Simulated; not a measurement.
## BN (model cell, started as CsCl type): phonons and vibrational spectra

Aim: the phonons of BN (model cell, started as CsCl type) at a cell relaxed beforehand at this level. After the zone centre comes a 4×4×4 q mesh on a 20×20×20 k mesh.

Program: an electronic-structure code. Level of theory: DFT PBEsol, scalar-relativistic, plane waves, PAW; PAW set soft_1. Results are calculated unless marked as measured.

The structure was built from a prototype and need not be the compound's stable phase.

## (1) The structure

Symmetry: Pm-3m, No. 221, cubic system. Conventional cell: a = 2.300 Å, b = 2.300 Å, c = 2.300 Å, α = 90.00°, β = 90.00°, γ = 90.00°. Nearest to B lie 8 N at 1.99 Å. N has 8 B at 1.99 Å nearest. Farther neighbours and most contacts between anions are not listed.

## (2) Linear response at the zone centre

The cell comes from relaxations at this level that are not shown. The zone centre comes first: it holds the modes that light can see, as far as symmetry allows. No field response is asked, since the mesh shows no gap.

input.yaml reads:

```yaml
crystal:
  lattice:
    - [2.3002356086, 0.0, 0.0]
    - [0.0, 2.3002356086, 0.0]
    - [0.0, 0.0, 2.3002356086]
  atoms:
    - { symbol: B, position: [0.0, 0.0, 0.0] }
    - { symbol: "N", position: [0.5, 0.5, 0.5] }
kpoints:
  mp_grid: { grid: [20, 20, 20] }
hamiltonian:
  xc: pbesol
  pseudopotentials: { kind: paw, paw: { folder: soft_1 }, xc_functional: pbe }
scf:
  occupations: { method: methfessel_paxton, width: 0.2 }
output:
  eigenvalues: true
phonons:
  method: dfpt
```

Command:

```console
> dft run input.yaml --threads 4 --pin off --max-ram 10240MiB --backend cpu --events-out ev --progress --plain --runs-dir out
```

Numbers of over 12 decimals in the logs are rounded to 6 here.

The log of the run:

```text
Engine: dft, x86_64-unknown-linux-gnu
Pseudopotentials: kind: paw
Pseudopotential: B, paw, valence charge 3, recommended cutoff 420 eV (normal), soft_1/B.paw
Pseudopotential: N, paw, valence charge 5, recommended cutoff 420 eV (normal), soft_1/N.paw
Functional definition: PBEsol
  exchange = pbesol_x
  correlation = pbesol_c
Crystal: 2 atoms, lattice volume = 12.171 Å³
Basis set: ecut = 420 eV, 251 PW (Γ), exchange–correlation on 32×32×32 points (8 copies of the dense FFT grid, shifted against one another)
Bands: 8, of which v1, the nominal top of the filled ones, is band 4 counted from 1 (3 counted from 0)
Symmetry: 48 space group operations
k-points: 726 of 8000 (irreducible under 8 space group operations, time reversal used)
Non-local potential: B, projectors of the file, l = 0: 2, l = 1: 2, l = 2: 1
Non-local potential: N, projectors of the file, l = 0: 2, l = 1: 2, l = 2: 1
PAW form: soft (Blöchl's): semilocal exchange-correlation on the pseudo side does not see the compensation charge
PAW frozen core: B, regenerated for the run's functional, and the local potential with it (the file was generated under x = pbe(κ = 0.804, μ = 0.219515), c = pbe(β = 0.066725))
PAW frozen core: N, regenerated for the run's functional, and the local potential with it (the file was generated under x = pbe(κ = 0.804, μ = 0.219515), c = pbe(β = 0.066725))
PAW one-centre angular grid: B, 110 points (default); XC on 64 Gauss nodes
PAW one-centre angular grid: N, 110 points (default); XC on 64 Gauss nodes
Initial density: superposition of atomic densities (chi_scale 0.1, normalization cell, long waves kept (reshape's long-wave potential 0.00 eV rms))
Initial wavefunctions: pseudopotential atomic-orbital guess
Functional: x = pbesol(κ = 0.804, μ = 0.123457), c = pbesol(β = 0.046)
SCF iter   1: F=—  HF=-526.609650 eV  |F-HF|=—  |Δ(HF+E_count)|=         —  Δρ=6.68e-2  dr2=5.85e-1  ethr=3.10e-3  ⟨swp⟩=4.1  Hψ=33039  notcnv=0
preconditioner: auto → none  [metal: Δε(μ)=0.009 eV  Ē_g=14.530 eV  σ=0.200 eV  W_gap=0.04  n_scr=0 (ndim 8)  ℏωp=30.1 eV  f_vac=0.000  D(μ)=0.66/eV (n_scr^D=6)]
SCF iter   2: F=—  HF=-526.520524 eV  |F-HF|=—  |Δ(HF+E_count)|=   8.91e-2  S|Δr|=    0.00e0  Δρ=3.12e-2  dr2=1.26e-1  ethr=3.10e-3  ⟨swp⟩=1.9  Hψ=12915  notcnv=0
SCF iter   3: F=—  HF=-526.498100 eV  |F-HF|=—  |Δ(HF+E_count)|=   2.24e-2  S|Δr|=    0.00e0  Δρ=1.63e-3  dr2=7.42e-5  ethr=1.58e-3  ⟨swp⟩=2.0  Hψ=8052  notcnv=0
SCF iter   4: F=—  HF=-526.498021 eV  |F-HF|=—  |Δ(HF+E_count)|=   7.90e-5  S|Δr|=    0.00e0  Δρ=2.97e-4  dr2=1.03e-5  ethr=9.28e-7  ⟨swp⟩=2.2  Hψ=8910  notcnv=0
SCF iter   5: F=—  HF=-526.498019 eV  |F-HF|=—  |Δ(HF+E_count)|=   2.00e-6  S|Δr|=    0.00e0  Δρ=2.40e-5  dr2=3.21e-8  ethr=1.28e-7  ⟨swp⟩=1.1  Hψ=5997  notcnv=0
SCF iter   6: F=—  HF=-526.498019 eV  |F-HF|=—  |Δ(HF+E_count)|=   7.77e-8  S|Δr|=    0.00e0  Δρ=2.12e-6  dr2=2.86e-10  ethr=4.01e-10  ⟨swp⟩=2.1  Hψ=7717  notcnv=0
SCF iter   7: F=—  HF=-526.498019 eV  |F-HF|=—  |Δ(HF+E_count)|=  4.24e-11  S|Δr|=    0.00e0  Δρ=4.29e-7  dr2=1.46e-11  ethr=1.00e-12  ⟨swp⟩=5.0  Hψ=19830  notcnv=0
SCF iter   8: F=-526.498019 eV  HF=-526.498019 eV  |F-HF|=0.00e0  |Δ(HF+E_count)|=  3.75e-12  S|Δr|=    0.00e0  Δρ=4.24e-8  dr2=1.44e-13  ethr=1.00e-12  ⟨swp⟩=4.0  Hψ=17583  notcnv=0
SCF 1 converged in 8 iterations: F = -526.498019 eV  dr2 = 1.44e-13
  greatest PAW one-centre occupation: 0.837 electrons in one spin orbital (limit 2), on the N atom at site 1 (counted from 0), in its partial waves of l = 0
DFPT response loops at Γ: preconditioner auto → Kerker (q_TF=auto, 2.544 Å⁻¹) (partly filled bands, converged f_vac=0.000); β = 1.00, the filter's whole step (`scf.mixing.beta` (0.50) is not read by the response loops under this deck's `scf.mixing.preconditioner`; to damp them name `kerker` or `kerker_dos`, under which they read `scf.mixing.beta`, and type it under 1.00, their step now; both keys bind the ground state too); Broyden in place of MSR1
SCF converged after 8 iterations
Stability not checked: this state was not tested for a lower state beside it, because cold or Methfessel-Paxton smearing, or corrected tetrahedra, fill the levels in a way that the test cannot read (fill_not_monotonic; see scf.lower_state_search)
Free energy (F): -526.498019 eV
Harris-Foulkes:  -526.498019 eV  (|F-HF|=0.00e0)
Internal energy: -526.497847 eV  (E = F + TS)
E sigma→0 (E₀):  -526.497976 eV
Entropy (-TS):   -0.000172 eV (-0.086 meV/atom)
Fermi energy:    12.956742 eV
--- Per-component energies (eV) ---
  E_band       = 38.606060
  E_kinetic    = 169.848752
  E_local      = -111.832988  (includes V_loc(G=0)·N_el)
  E_nonlocal   = 45.426127
  E_hartree    = 34.046824
  E_xc         = -90.129669
  E_vxc        = -111.774584  (∫ρ·V_xc dr)
  E_paw        = -196.648986  (= ΣΔE_a)
  E_vpaw       = -21.155629  (= ΣTr[D̂ρ^β])
  E_aug_tail   = 0.000736  (compensation charges beyond the density's cutoff)
  E_ewald      = -377.251454
  E_core_change = 0.042810  (= ΣΔE_core)
  E_smearing   = -0.000172  (= −TS)
  E_closure    = -0.000000  (closes the sum)
  Σ components = -526.498019   (vs F -526.498019, Δ=0.00e0)
--- Band table (eV; the first three rows and the last of 726) ---
  k-point 0: bands = ["-8.4756", "10.8211", "10.8211", "10.8211", "14.9060", "24.3173", "24.3173", "24.3173"]
  k-point 1: bands = ["-8.4211", "10.3846", "10.8675", "10.8675", "15.1024", "23.9048", "24.2366", "24.2366"]
  k-point 2: bands = ["-8.2581", "9.3178", "11.0052", "11.0052", "15.5027", "23.4182", "23.9973", "23.9973"]
  k-point 725: bands = ["2.1172", "7.9019", "7.9019", "7.9019", "11.4786", "11.4786", "11.4786", "16.4079"]
--- Phonons (Γ-DFPT): 2 representative perturbations + reference, on 726 of 8000 k-points (Σ response iterations 6) ---
  k mesh reduced under 8 symmetry operations, with k and −k counted as one. Each operation leaves every solved perturbation unchanged. A smaller set is not used because it would not reduce the number of displacements times k-points to solve
  ASR residual: 1.747e-5 → 0.000e0 eV/Å²; symmetrization residual: 1.779e-7 eV/Å²
  ASR residual per site (eV/Å²): 1.75e-5 4.94e-6
  Γ frequencies (cm⁻¹): -777.02 -777.02 -777.02 0.00 0.00 0.00
  non-analytic LO–TO correction: not included (Born effective charges unavailable; polar crystals: no LO–TO splitting at Γ)
```

The job ended after 3.9 s (4 threads of Intel Xeon Platinum 8375C at 2.90GHz (Ice Lake), shared host; peak memory 0.56 GiB; 13 s of CPU time).

Reading the cycles: dr2 is the Hartree energy of the density residual (eV), the measure of convergence; HF is the Harris–Foulkes estimate of the energy, which meets the free energy F at convergence.

This step gave:

```
volume per atom                                         : 6.085 Å³
gap on the k-mesh                                       : 0 eV
sum-rule residual before enforcement                    : 1.75e-5 eV/Å²
point group                                             : m-3m
highest optical mode at the zone centre (no LO-TO term) : -777.0 cm⁻¹
lowest optical zone-centre mode                         : -777.0 cm⁻¹
```

Patterns of degenerate modes are one choice out of their space. The modes at Γ (shares of kinetic energy by element, %) (negative means imaginary):

```tsv
mode	frequency (cm⁻¹)	symmetry	B %	N %
1	-777.0	T1u	56	44
2	-777.0	T1u	56	44
3	-777.0	T1u	56	44
4	0.0	acoustic	44	56
5	0.0	acoustic	44	56
6	0.0	acoustic	44	56
```

Displacements in mode 1 (-777.0 cm⁻¹), the largest set to 1:
```
B1   0.00  0.00  1.00
N2   0.00  0.00 -0.77
```

Before it was imposed, the acoustic sum rule was missed by 1.7e-5 eV/Å². Small misses are needed for a sound result but don't prove that mesh and cutoff are converged. The lowest optical mode is imaginary, 777.0i cm⁻¹, so the energy falls along it.

## (3) Phonons on a q mesh

Stability and thermal properties need the whole zone. Linear response on a 4×4×4 q mesh gives force constants as far as a supercell of that size would.

Edit input.yaml of step 2 so:

```diff
@@ -19 +19,8 @@
   method: dfpt
+  qmesh: [4, 4, 4]
+  temperatures: { t_max: 1000, t_step: 50 }
+  qpath:
+    path:
+      - [[0.0, 0.0, 0.0], [0.0, 0.5, 0.0], [0.5, 0.5, 0.0], [0.0, 0.0, 0.0], [0.5, 0.5, 0.5], [0.0, 0.5, 0.0]]
+      - [[0.5, 0.5, 0.5], [0.5, 0.5, 0.0]]
+    npoints: 10
```

The log of the run:

```text
[...]
Crystal: 2 atoms, lattice volume = 12.171 Å³
Basis set: ecut = 420 eV, 251 PW (Γ), exchange–correlation on 32×32×32 points (8 copies of the dense FFT grid, shifted against one another)
Bands: 8, of which v1, the nominal top of the filled ones, is band 4 counted from 1 (3 counted from 0)
Symmetry: 48 space group operations
k-points: 286 of 8000
[...]
SCF iter   1: F=—  HF=-526.609646 eV  |F-HF|=—  |Δ(HF+E_count)|=         —  Δρ=6.68e-2  dr2=5.85e-1  ethr=3.10e-3  ⟨swp⟩=4.2  Hψ=13088  notcnv=0
[...]
SCF iter   8: F=-526.498019 eV  HF=-526.498019 eV  |F-HF|=2.27e-13  |Δ(HF+E_count)|=  3.75e-12  S|Δr|=    0.00e0  Δρ=4.39e-8  dr2=1.53e-13  ethr=1.00e-12  ⟨swp⟩=4.0  Hψ=6950  notcnv=0
SCF 1 converged in 8 iterations: F = -526.498019 eV  dr2 = 1.53e-13
[...]
iter 1 solved again at ethr=5.29e-8 eV; its pass at ethr=3.10e-3 eV (dr2=4.23e-6 eV) is discarded
SCF iter   1: F=—  HF=-526.498019 eV  |F-HF|=—  |Δ(HF+E_count)|=         —  Δρ=2.59e-7  dr2=3.49e-12  ethr=5.29e-8  ⟨swp⟩=2.1  Hψ=18675  notcnv=0
eigensolver tolerance schedule: the retry pair's looser diagonalisation over-reported the residual by 1210954.57 of it (diagonalisation noise at an unbounded share of the residual, at the tolerance the schedule requests for it); recorded, not acted on — ethr = c·dr2/N_el stays at c = 1.0e-1
[...]
SCF iter   2: F=—  HF=-526.498019 eV  |F-HF|=—  |Δ(HF+E_count)|=   2.00e-7  S|Δr|=    0.00e0  Δρ=1.91e-7  dr2=2.26e-12  ethr=1.00e-12  ⟨swp⟩=4.1  Hψ=8853  notcnv=0
SCF iter   3: F=-526.498019 eV  HF=-526.498019 eV  |F-HF|=7.96e-13  |Δ(HF+E_count)|=  1.14e-13  S|Δr|=    0.00e0  Δρ=1.25e-7  dr2=9.64e-13  ethr=1.00e-12  ⟨swp⟩=1.0  Hψ=5747  notcnv=0
SCF 2 converged in 3 iterations: F = -526.498019 eV  dr2 = 9.64e-13
phonons: the bands overlap, so this run is a metal and interpolates without the dipole-dipole term. If the crystal is really an insulator or semiconductor, its LO-TO splitting is missing
NSCF: frozen V_eff on 286 k-points
[...]
DFPT response loops at q = (0, 0, 0) (fractional): preconditioner auto → Kerker (q_TF=auto, 2.544 Å⁻¹) (partly filled bands, converged f_vac=0.000); β = 1.00, the filter's whole step (`scf.mixing.beta` (0.50) is not read by the response loops under this deck's `scf.mixing.preconditioner`; to damp them name `kerker` or `kerker_dos`, under which they read `scf.mixing.beta`, and type it under 1.00, their step now; both keys bind the ground state too); Broyden in place of MSR1
[...]
SCF converged after 8 iterations
[...]
Free energy (F): -526.498019 eV
[...]
Internal energy: -526.497847 eV  (E = F + TS)
E sigma→0 (E₀):  -526.497976 eV
Entropy (-TS):   -0.000172 eV (-0.086 meV/atom)
Fermi energy:    12.956742 eV
[...]
--- Band table (eV; the first three rows and the last of 286) ---
[...]
--- Phonons (Γ-DFPT): 2 representative perturbations + reference (Σ response iterations 6) ---
  ASR residual: 1.827e-5 → 0.000e0 eV/Å²; symmetrization residual: 1.822e-7 eV/Å²
  ASR residual per site (eV/Å²): 1.83e-5 5.70e-6
  Γ frequencies (cm⁻¹): -777.02 -777.02 -777.02 0.00 0.00 0.00
--- Phonons (arbitrary-q DFPT): 10 irreducible q on the 4×4×4 mesh ---
  q = [0.0000, 0.0000, 0.0000] (star 1, of the zone-centre solve; hermiticity 2.69e-8, symmetrization 1.02e-14): -777.02 -777.02 -777.02 0.00 0.00 0.00
  q = [0.0000, 0.0000, 0.2500] (star 6, 4 solved perturbations in 7480 linear systems a pass and spin channel, the states on 2420 of 8000 k-point pairs; hermiticity 3.89e-8, symmetrization 3.31e-15): -774.13 -774.13 -618.57 -272.71 -272.71 352.86
[...]
q = [0.0000, 0.2500, -0.5000] (star 12, 6 solved perturbations on 2420 of 8000 k-point pairs; hermiticity 2.02e-8, symmetrization 1.07e-9): -966.61 -678.24 -585.84 -510.85 212.60 467.53
[...]
sum rule: each row above includes the acoustic sum rule's correction from the zone centre's row sums; it moved no ω² by more than (0.68 cm⁻¹)²
  mesh force constants: q→R imaginary residual 3.88e-18; ASR residual 1.827e-5 → 0.000e0 eV/Å²; symmetrization residual 1.599e-14 eV/Å²
  interpolated dispersion: 62 rows × 6 modes
  density of states and harmonic sums: on the 28×28×28 q-mesh, interpolated from the force constants of a 4×4×4 supercell (no non-analytic term)
  largest difference from the sums on the solved wave vectors: F 6.03e-3 eV, S 1.48e-5 and C_V 8.65e-6 eV/K
  zero-point energy: 0.034211 eV/cell   skipped modes (ω ≤ 0): 2998, of them read as no rigid motion or as one in doubt: 2995 (4.445e0 modes/cell left out, lowest -1311.16 cm⁻¹)   left out of the sums: 7.41e-1 of the cell's modes: C_V's classical limit lies that fraction below 3 k_B per atom; for a crystal, a wire or a layer, F and S can be off by more, and a phonons.interpolated_qmesh denser along its periods is the remedy for the sampling
```

Wall time 99 s (4 threads); peak memory 1.5 GiB; 6.1 min of CPU time.

This step gave:

* sum-rule residual before enforcement: 1.83e-5 eV/Å²
* lowest frequency on the path: -1311 cm⁻¹
* highest frequency on the path or at a solved wavevector: 503.4 cm⁻¹
* lowest mode on the q mesh (acoustic modes at Γ apart): -1311 cm⁻¹

Frequencies (cm⁻¹) solved at each irreducible wavevector; negative means imaginary. Frequencies by wavevector, by row:

```tsv
q in reciprocal lattice units	star	mode 1	mode 2	mode 3	mode 4	mode 5	mode 6
0 0 0	1	-777	-777	-777	0	0	0
0 0 0.25	6	-774.1	-774.1	-618.6	-272.7	-272.7	352.9
0 0 -0.5	3	-786.5	-786.5	-441.5	-441.5	-164.7	478.1
0 0.25 0.25	12	-795.9	-723.1	-483.8	-424.2	-246.8	331.3
0 0.25 -0.5	12	-966.6	-678.2	-585.8	-510.9	212.6	467.5
0 -0.5 -0.5	3	-1311	-699.6	-649.3	-649.3	503.4	503.4
0.25 0.25 0.25	8	-630.3	-629.9	-629.9	-360.8	215.3	215.3
0.25 0.25 -0.5	12	-812.2	-631.2	-489.6	-351	285.1	434.2
0.25 -0.5 -0.5	6	-704.1	-522.3	-522.3	-462.1	457.3	457.3
-0.5 -0.5 -0.5	1	-182.3	-182.3	-182.3	147.4	147.4	147.4
```

(Continued in part 2 of 2.)

[Logs are printed without paths, hosts, clocks, repeated set-up lines and the standing remarks that a program may print on its own settings, such as how far it seeks lower states.]

[Hosts, paths, dates, database ids (printed as entryN), source tags and the programs' standing remarks are cut or masked in the printed files.]
